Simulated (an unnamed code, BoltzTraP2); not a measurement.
# Strain and the band edges of MgPbO2 (invented, CuAu-ordered zincblende type)

Wanted: volume and shear deformation potentials of MgPbO2 (invented, CuAu-ordered zincblende type), with elastic constants from the same runs. The cell was relaxed beforehand at this level; its volume lies 20.3 % over that of the starting entry.

Method: DFT PBE, scalar-relativistic, plane waves, PAW, in the unnamed code.

### Step 1. Starting point

The structure is tetragonal, space group P-4m2 (No. 115). The conventional cell has a = 3.567 Å, b = 3.567 Å, c = 5.275 Å, α = 90.00°, β = 90.00°, γ = 90.00°. Nearest to Mg lie 4 O at 2.05 Å. Nearest to Pb lie 4 O at 2.42 Å. Nearest to O lie 2 Mg at 2.05 Å and 2 Pb at 2.42 Å. Farther neighbours and most contacts between anions are not listed.

As a file:

```cif
data_structure
_symmetry_space_group_name_H-M 'P-4m2'
_symmetry_Int_Tables_number 115
_cell_length_a 3.5673
_cell_length_b 3.5673
_cell_length_c 5.2748
_cell_angle_alpha 90.000
_cell_angle_beta 90.000
_cell_angle_gamma 90.000
_cell_volume 67.13
loop_
_atom_site_label
_atom_site_type_symbol
_atom_site_symmetry_multiplicity
_atom_site_Wyckoff_symbol
_atom_site_fract_x
_atom_site_fract_y
_atom_site_fract_z
_atom_site_occupancy
Mg1 Mg 1 a 0.00000 0.00000 0.00000 1
Pb1 Pb 1 c 0.50000 0.50000 0.50000 1
O1 O 2 g 0.00000 0.50000 0.19036 1
```

### Step 2. Tighter thresholds

The runs that follow take small differences, which need a base closer to rest than an ordinary relaxation gives.

Input file input.yaml:

```yaml
crystal:
  lattice:
    - [3.5673022633, 0.0, 0.0]
    - [0.0, 3.5673022633, 0.0]
    - [0.0, 0.0, 5.2748383535]
  atoms:
    - { symbol: Mg, position: [0.0, 0.0, 0.0] }
    - { symbol: Pb, position: [0.5, 0.5, 0.5] }
    - { symbol: O, position: [0.0, 0.5, 0.1903617488] }
    - { symbol: O, position: [0.5, 0.0, 0.8096382512] }
kpoints:
  mp_grid: { grid: [8, 8, 6] }
hamiltonian:
  xc: pbe
scf:
  occupations: { method: fixed }
output:
  forces: true
  stress: true
  eigenvalues: true
relax:
  adjacent_minimum: "off"
  f_tol: 0.001
  max_steps: 60
  cell: { stress_tol: 0.01 }
```

Run with:

```bash
> dft run input.yaml --threads 2 --pin off --max-ram 5120MiB --backend cpu --events-out ev --progress --plain --runs-dir out
```

Numbers of over 12 decimals in the logs are rounded to 6 here.

The program printed:

```text
Engine: dft, aarch64-unknown-linux-gnu
Pseudopotentials: kind: paw
Pseudopotential: Mg, paw, valence charge 10, recommended cutoff 420 eV (normal), Mg.paw
Pseudopotential: Pb, paw, valence charge 14, recommended cutoff 420 eV (normal), Pb.paw
Pseudopotential: O, paw, valence charge 6, recommended cutoff 420 eV (normal), O.paw
Functional definition: PBE
  parameter kappa = 0.804
[...]
F+E_penalty+E_count = -14966.66769053 eV   max|allowed force component| = 8.869e-4 eV/Å   (the final SCF, on the basis selected at the relaxed cell)
  cell:  # Å, volume = 67.1257 Å³
    - [3.5673022633, 0.0, 0.0]
    - [0.0, 3.5673022633, 0.0]
    - [0.0, 0.0, 5.2748383535]
  atoms:
    - { symbol: Mg, position: [0.0, 0.0, 0.0] }
    - { symbol: Pb, position: [0.5, 0.5, 0.5] }
    - { symbol: O, position: [0.0, 0.5, 0.190362] }
    - { symbol: O, position: [0.5, 0.0, 0.8096382512] }
[key lines of the parts left out:]
SCF converged after 6 iterations
Free energy (F): -14966.667691 eV
Fermi energy:    7.814122 eV
P = ⅓ Tr σ = -0.0046 GPa (-0.046 kbar)
```

Wall time 9.3 s (2 threads of Arm Neoverse V2, shared host); peak memory 0.4 GiB; 18 s of CPU time.

Little changed from the start: no atom moved by 0.005 Å and no cell edge by 0.1 %.

Numbers from this step:

* free energy: -14966.6677 eV
* pressure: -0.004566 GPa
* energy per atom: -3741.6669 eV
* volume per atom: 16.78 Å³
* VBM k: -0.5, -0.5, -0.5
* CBM k: 0, 0, -0.5
* gap on the ground-state mesh: 0.8259 eV
* direct gap on the ground-state mesh: 1.634 eV

### Step 3. Curvature at the band edges

The curvature is taken from levels at small steps around each extremum, in 13 directions and at two step lengths.

input.yaml, the sections that differ from step 2:

```yaml
scf:
  occupations: { method: gaussian, width: 0.01 }
  n_extra_bands: 10
output:
  eigenvalues: true
  eigenstates:
    kpoints:
      - [0.0, 0.0, -0.5]
      - [0.00454203, 0.0, -0.5]
      - [0.0, 0.00454203, -0.5]
      - [0.0, 0.0, -0.493283867]
      - [0.0032117, 0.0032117, -0.5]
      - [0.0032117, -0.0032117, -0.5]
      - [0.0032117, 0.0, -0.495250977]
      - [0.0032117, 0.0, -0.504749023]
      [... 257 more points cut here ...]
checkpoint:
  read: start.run
  write: ck
  compress: false
  write_wavefunctions: false
  write_every: 100000
# crystal, kpoints, hamiltonian: as in step 2
# relax: removed
```

The program printed:

```text
Warning: checkpoint.read: basis.xc_grid differs: saved 2, current 1 (points along each axis for each point of the dense box; where the key is left out runs that use forces, runs that use the stress, dielectric runs by a finite field, finite-displacement phonons, runs of phonons.displacement_patterns under a GGA or a meta-GGA, phonons by method: dfpt, dielectric runs by the response, runs on support functions, runs on [...]
[...]
--- Band table (eV; the first three rows and the last of 60) ---
  k-point 0: bands = [... 14 lower, 4.7776, 5.1971, 5.6153, 5.6153, 10.0913, 12.6250, 13.6076, 13.6076, ... 6 higher]
  k-point 1: bands = [... 14 lower, 4.5419, 5.5487, 5.5487, 5.6747, 9.8256, 12.7674, 13.5977, 13.5977, ... 6 higher]
  k-point 2: bands = [... 14 lower, 4.6881, 5.3834, 5.3834, 6.4718, 9.1517, 13.1166, 13.5785, 13.5785, ... 6 higher]
  k-point 59: bands = [... 14 lower, 3.9498, 3.9498, 4.4138, 7.8141, 9.9424, 9.9424, 13.3297, 14.6371, ... 6 higher]
[key lines of the parts left out:]
SCF converged after 2 iterations
Free energy (F): -14966.667699 eV
Fermi energy:    8.227068 eV
```

It took 24 s on 2 threads; peak memory 0.46 GiB; 47 s of CPU time.

This step gave:

```
gap                             : 0.8259 eV
least direct gap at the extrema : 1.634 eV
```

Principal masses from central differences at 0.008 and 0.03 1/Å; none where several bands meet, where no mass tensor could be fitted or where the gap at the point is too small for a parabola. Band extrema:

```csv
band,point,k1,k2,k3,valleys in the zone,degeneracy,E - E_VBM (eV),direct gap there (eV),m1 (m_e),m2 (m_e),m3 (m_e),DOS mass of one valley (m_e),conductivity mass (m_e),non-parabolicity (1/eV)
conduction,Z,0,0,-0.5,1,1,0.8259,1.634,0.206,0.33,0.33,0.282,0.275,-
conduction,M,-0.5,-0.5,0,1,2,0.8809,1.764,-,-,-,-,-,-
conduction,R,0,-0.5,-0.5,2,1,1.146,2.759,0.584,1.1,14.5,2.1,1.11,-
valence,A,-0.5,-0.5,-0.5,1,1,0,2.128,0.786,1,1,0.924,0.918,-
valence,X,0,-0.5,0,2,1,-0.4946,1.667,-,-,-,-,-,-
```

The refined gap is 0.826 eV, within a few meV of the value on the ground-state mesh. Spin–orbit coupling is left out, and with these heavy atoms it can move the edges and change the masses.

### Step 4. Strained cell: uniform, +0.5 %

Uniform scaling of the cell gives the volume potentials and the stiffness against it.

The cell differs from the one that the last finished run ended in (a 3.567 → 3.585 Å, b 3.567 → 3.585 Å, c 5.275 → 5.301 Å).

Input file input.yaml:

```yaml
crystal:
  lattice:
    - [3.5851387746, 0.0, 0.0]
    - [0.0, 3.5851387746, 0.0]
    - [0.0, 0.0, 5.3012125453]
  atoms:
    - { symbol: Mg, position: [0.0, 0.0, 0.0] }
    - { symbol: Pb, position: [0.5, 0.5, 0.5] }
    - { symbol: O, position: [0.0, 0.5, 0.1903617488] }
    - { symbol: O, position: [0.5, 0.0, 0.8096382512] }
kpoints:
  mp_grid: { grid: [6, 6, 4] }
hamiltonian:
  xc: pbe
scf:
  occupations: { method: gaussian, width: 0.01 }
  n_extra_bands: 8
output:
  forces: true
  stress: true
  eigenvalues: true
  eigenstates:
    kpoints:
      - [0.0, 0.0, 0.5]
      - [0.5, 0.5, 0.0]
      - [0.0, 0.5, 0.5]
      - [0.5, 0.0, 0.5]
      - [0.5, 0.5, 0.5]
  write_potential: true
  volumetric_format: npy
relax:
  adjacent_minimum: "off"
  f_tol: 0.002
  max_steps: 30
```

The program printed:

```text
[...]
k-point 29: bands = [... 14 lower, 3.8277, 3.8277, 4.2792, 7.6022, 9.7475, 9.7475, 13.1413, 14.4031, ... 4 higher]
--- Relaxed structure (3 steps of the walk, 3 accepted, 0 SCFs on fresh bases) ---
  F+E_penalty+E_count = -14966.66338121 eV   max|allowed force component| = 2.123e-5 eV/Å
  atoms:
    - { symbol: Mg, position: [0, 0, 0] }
    - { symbol: Pb, position: [0.5, 0.5, 0.500000] }
    - { symbol: O, position: [0, 0.5, 0.190870] }
    - { symbol: O, position: [0.5, 0, 0.809130] }
[key lines of the parts left out:]
SCF converged after 5 iterations
Free energy (F): -14966.663381 eV
Fermi energy:    8.020680 eV
P = ⅓ Tr σ = -1.1920 GPa (-11.920 kbar)
```

Wall time 7.8 s (2 threads); peak memory 0.37 GiB.

No atom moved by 0.005 Å in the relaxation.

A gap read on the k-mesh alone can miss the band edges.

From the run's Fermi level; bands 1 to 18 are filled. Levels at the listed points:

```csv
k1,k2,k3,band 16 (eV),band 17 (eV),band 18 (eV),band 19 (eV),band 20 (eV),band 21 (eV)
0,0,0.5,-2.898,-2.898,-1.2,0.4184,5.089,5.297
0.5,0.5,0,-3.69,-3.566,-1.285,0.5026,0.5026,5.202
0,0.5,0.5,-3.165,-2.737,-2.002,0.7583,3.87,5.243
0.5,0,0.5,-3.165,-2.737,-2.002,0.7583,3.87,5.243
0.5,0.5,0.5,-4.193,-3.741,-0.4184,1.727,1.727,5.121
```

The pressure is -1.19 GPa.

### Step 5. Strained cell: uniform, -0.5 %

The same strain reversed: the difference of the two runs gives the linear term.

The cell differs from the one that the last finished run ended in (a 3.585 → 3.549 Å, b 3.585 → 3.549 Å, c 5.301 → 5.248 Å).

Edit input.yaml of step 4 so:

```diff
@@ -2,5 +2,5 @@
   lattice:
-    - [3.5851387746, 0.0, 0.0]
-    - [0.0, 3.5851387746, 0.0]
-    - [0.0, 0.0, 5.3012125453]
+    - [3.549465752, 0.0, 0.0]
+    - [0.0, 3.549465752, 0.0]
+    - [0.0, 0.0, 5.2484641617]
   atoms:
```

The program printed:

```text
[...]
Crystal: 4 atoms, lattice volume = 66.124 Å³
Basis set: ecut = 420 eV, 1277 PW (Γ), exchange–correlation on 48×48×72 points (8 copies of the dense FFT grid, shifted against one another)
Bands: 26, of which v1, the nominal top of the filled ones, is band 18 counted from 1 (17 counted from 0)
Symmetry: 8 space group operations
[...]
k-point 29: bands = [... 14 lower, 4.0753, 4.0753, 4.5531, 8.0324, 10.1413, 10.1413, 13.5218, 14.8758, ... 4 higher]
--- Relaxed structure (3 steps of the walk, 3 accepted, 0 SCFs on fresh bases) ---
  F+E_penalty+E_count = -14966.66320461 eV   max|allowed force component| = 2.085e-5 eV/Å
  atoms:
    - { symbol: Mg, position: [0, 0.0, 0.0] }
    - { symbol: Pb, position: [0.5, 0.5, 0.5] }
    - { symbol: O, position: [0, 0.5, 0.189827] }
    - { symbol: O, position: [0.5, 0.0, 0.810173] }
[key lines of the parts left out:]
SCF converged after 5 iterations
Free energy (F): -14966.663205 eV
Fermi energy:    8.439041 eV
P = ⅓ Tr σ = 1.2749 GPa (12.749 kbar)
```

It took 7.7 s on 2 threads; peak memory 0.38 GiB; 15 s of CPU time.

Hardly anything moved in the relaxation; the energy changed by under 0.2 meV an atom.

From the run's Fermi level; bands 1 to 18 are filled. Levels at the listed points:

```csv
k1,k2,k3,band 16 (eV),band 17 (eV),band 18 (eV),band 19 (eV),band 20 (eV),band 21 (eV)
0,0,0.5,-3.026,-3.026,-1.242,0.4067,5.145,5.387
0.5,0.5,0,-3.84,-3.712,-1.308,0.4311,0.4311,5.157
0,0.5,0.5,-3.3,-2.861,-2.05,0.7053,3.919,5.328
0.5,0,0.5,-3.3,-2.861,-2.05,0.7053,3.919,5.328
0.5,0.5,0.5,-4.364,-3.886,-0.4067,1.702,1.702,5.083
```

The pressure is 1.27 GPa.

### Step 6. Strained cell: along x, +0.5 %

A stretch along x gives the potentials and stresses for that axis.

The cell differs from the one that the last finished run ended in (a 3.549 → 3.585 Å, b 3.549 → 3.567 Å, c 5.248 → 5.275 Å).

Edit input.yaml of step 5 so:

```diff
@@ -2,5 +2,5 @@
   lattice:
-    - [3.549465752, 0.0, 0.0]
-    - [0.0, 3.549465752, 0.0]
-    - [0.0, 0.0, 5.2484641617]
+    - [3.5851387746, 0.0, 0.0]
+    - [0.0, 3.5673022633, 0.0]
+    - [0.0, 0.0, 5.2748383535]
   atoms:
```

The program printed:

```text
[...]
Crystal: 4 atoms, lattice volume = 67.461 Å³
Basis set: ecut = 420 eV, 1293 PW (Γ), exchange–correlation on 48×48×72 points (8 copies of the dense FFT grid, shifted against one another)
Bands: 26, of which v1, the nominal top of the filled ones, is band 18 counted from 1 (17 counted from 0)
Symmetry: 4 space group operations
[...]
k-point 47: bands = [... 14 lower, 3.9040, 3.9138, 4.3703, 7.7476, 9.8691, 9.9064, 13.2603, 14.5638, ... 4 higher]
--- Relaxed structure (4 steps of the walk, 4 accepted, 0 SCFs on fresh bases) ---
  F+E_penalty+E_count = -14966.66657080 eV   max|allowed force component| = 6.507e-4 eV/Å
  atoms:
    - { symbol: Mg, position: [0.0, 0.0, -0.000133503] }
    - { symbol: Pb, position: [0.5, 0.5, 0.499572] }
    - { symbol: O, position: [0.0, 0.5, 0.190667] }
    - { symbol: O, position: [0.5, 0.0, 0.809894] }
[key lines of the parts left out:]
SCF converged after 5 iterations
Free energy (F): -14966.666571 eV
Fermi energy:    8.160585 eV
P = ⅓ Tr σ = -0.3988 GPa (-3.988 kbar)
```

It took 16 s on 2 threads; peak memory 0.4 GiB; 31 s of CPU time.

Hardly anything moved in the relaxation; the energy changed by under 0.2 meV an atom.

From the run's Fermi level; bands 1 to 18 are filled. Levels at the listed points:

```csv
k1,k2,k3,band 16 (eV),band 17 (eV),band 18 (eV),band 19 (eV),band 20 (eV),band 21 (eV)
0,0,0.5,-2.96,-2.933,-1.212,0.413,5.103,5.277
0.5,0.5,0,-3.738,-3.614,-1.29,0.4624,0.4956,5.182
0,0.5,0.5,-3.221,-2.794,-2.023,0.7464,3.886,5.263
0.5,0,0.5,-3.21,-2.775,-2.013,0.7539,3.873,5.266
0.5,0.5,0.5,-4.247,-3.79,-0.413,1.708,1.746,5.1
```

### Step 7. Strained cell: along x, -0.5 %

The opposite sign, so that central differences cancel the even orders.

The cell differs from the one that the last finished run ended in (a 3.585 → 3.549 Å).

Edit input.yaml of step 6 so:

```diff
@@ -2,3 +2,3 @@
   lattice:
-    - [3.5851387746, 0.0, 0.0]
+    - [3.549465752, 0.0, 0.0]
     - [0.0, 3.5673022633, 0.0]
```

The program printed:

```text
[...]
Crystal: 4 atoms, lattice volume = 66.790 Å³
Basis set: ecut = 420 eV, 1293 PW (Γ), exchange–correlation on 48×48×72 points (8 copies of the dense FFT grid, shifted against one another)
Bands: 26, of which v1, the nominal top of the filled ones, is band 18 counted from 1 (17 counted from 0)
Symmetry: 4 space group operations
[...]
--- Relaxed structure (4 steps of the walk, 4 accepted, 0 SCFs on fresh bases) ---
  F+E_penalty+E_count = -14966.66658771 eV   max|allowed force component| = 6.772e-4 eV/Å
  atoms:
    - { symbol: Mg, position: [0, 0, 0.000163911] }
    - { symbol: Pb, position: [0.500000, 0.500000, 0.500459] }
    - { symbol: O, position: [0, 0.500000, 0.190016] }
    - { symbol: O, position: [0.500000, 0, 0.809362] }
[key lines of the parts left out:]
SCF converged after 5 iterations
Free energy (F): -14966.666588 eV
Fermi energy:    8.295194 eV
P = ⅓ Tr σ = 0.4094 GPa (4.094 kbar)
```

The job ended after 16 s (2 threads; peak memory 0.4 GiB; 31 s of CPU time).

No atom moved by 0.005 Å in the relaxation.

From the run's Fermi level; bands 1 to 18 are filled. Levels at the listed points:

```csv
k1,k2,k3,band 16 (eV),band 17 (eV),band 18 (eV),band 19 (eV),band 20 (eV),band 21 (eV)
0,0,0.5,-2.991,-2.962,-1.229,0.4126,5.13,5.324
0.5,0.5,0,-3.789,-3.663,-1.302,0.4383,0.4739,5.178
0,0.5,0.5,-3.241,-2.802,-2.029,0.7187,3.905,5.309
0.5,0,0.5,-3.254,-2.822,-2.039,0.7105,3.917,5.306
0.5,0.5,0.5,-4.298,-3.836,-0.4126,1.683,1.723,5.105
```

### Step 8. Strained cell: along z, +0.5 %

A stretch along z gives the potentials and stresses for that axis.

The cell differs from the one that the last finished run ended in (a 3.549 → 3.567 Å, c 5.275 → 5.301 Å).

Edit input.yaml of step 7 so:

```diff
@@ -2,5 +2,5 @@
   lattice:
-    - [3.549465752, 0.0, 0.0]
+    - [3.5673022633, 0.0, 0.0]
     - [0.0, 3.5673022633, 0.0]
-    - [0.0, 0.0, 5.2748383535]
+    - [0.0, 0.0, 5.3012125453]
   atoms:
```

The program printed:

```text
[...]
Crystal: 4 atoms, lattice volume = 67.461 Å³
Basis set: ecut = 420 eV, 1293 PW (Γ), exchange–correlation on 48×48×72 points (8 copies of the dense FFT grid, shifted against one another)
Bands: 26, of which v1, the nominal top of the filled ones, is band 18 counted from 1 (17 counted from 0)
Symmetry: 8 space group operations
[...]
k-point 29: bands = [... 14 lower, 3.9099, 3.9099, 4.3671, 7.7347, 9.8560, 9.8560, 13.2788, 14.5312, ... 4 higher]
--- Relaxed structure (3 steps of the walk, 3 accepted, 0 SCFs on fresh bases) ---
  F+E_penalty+E_count = -14966.66669687 eV   max|allowed force component| = 2.124e-5 eV/Å
  atoms:
    - { symbol: Mg, position: [0, 0.0, 0.0] }
    - { symbol: Pb, position: [0.5, 0.5, 0.5] }
    - { symbol: O, position: [0, 0.5, 0.190796] }
    - { symbol: O, position: [0.5, 0.0, 0.809204] }
[key lines of the parts left out:]
SCF converged after 5 iterations
Free energy (F): -14966.666697 eV
Fermi energy:    8.153217 eV
P = ⅓ Tr σ = -0.4207 GPa (-4.207 kbar)
```

Run time: 7.7 s. Hardware: 2 threads; peak memory 0.37 GiB; 15 s of CPU time.

From the run's Fermi level; bands 1 to 18 are filled. Levels at the listed points:

```csv
k1,k2,k3,band 16 (eV),band 17 (eV),band 18 (eV),band 19 (eV),band 20 (eV),band 21 (eV)
0,0,0.5,-2.928,-2.928,-1.216,0.4185,5.116,5.344
0.5,0.5,0,-3.74,-3.614,-1.296,0.4802,0.4802,5.198
0,0.5,0.5,-3.196,-2.764,-2.019,0.723,3.902,5.287
0.5,0,0.5,-3.196,-2.764,-2.019,0.723,3.902,5.287
0.5,0.5,0.5,-4.243,-3.786,-0.4185,1.703,1.703,5.126
```

(Continued in part 2 of 2.)

[Launcher and loader lines and one remark on files are left out of these logs.]

[Logs are printed without paths, hosts, clocks, repeated set-up lines and the standing remarks that a program may print on its own settings, such as how far it seeks lower states.]

[Hosts, paths, dates, database ids (printed as entryN), source tags and the programs' standing remarks are cut or masked in the printed files.]
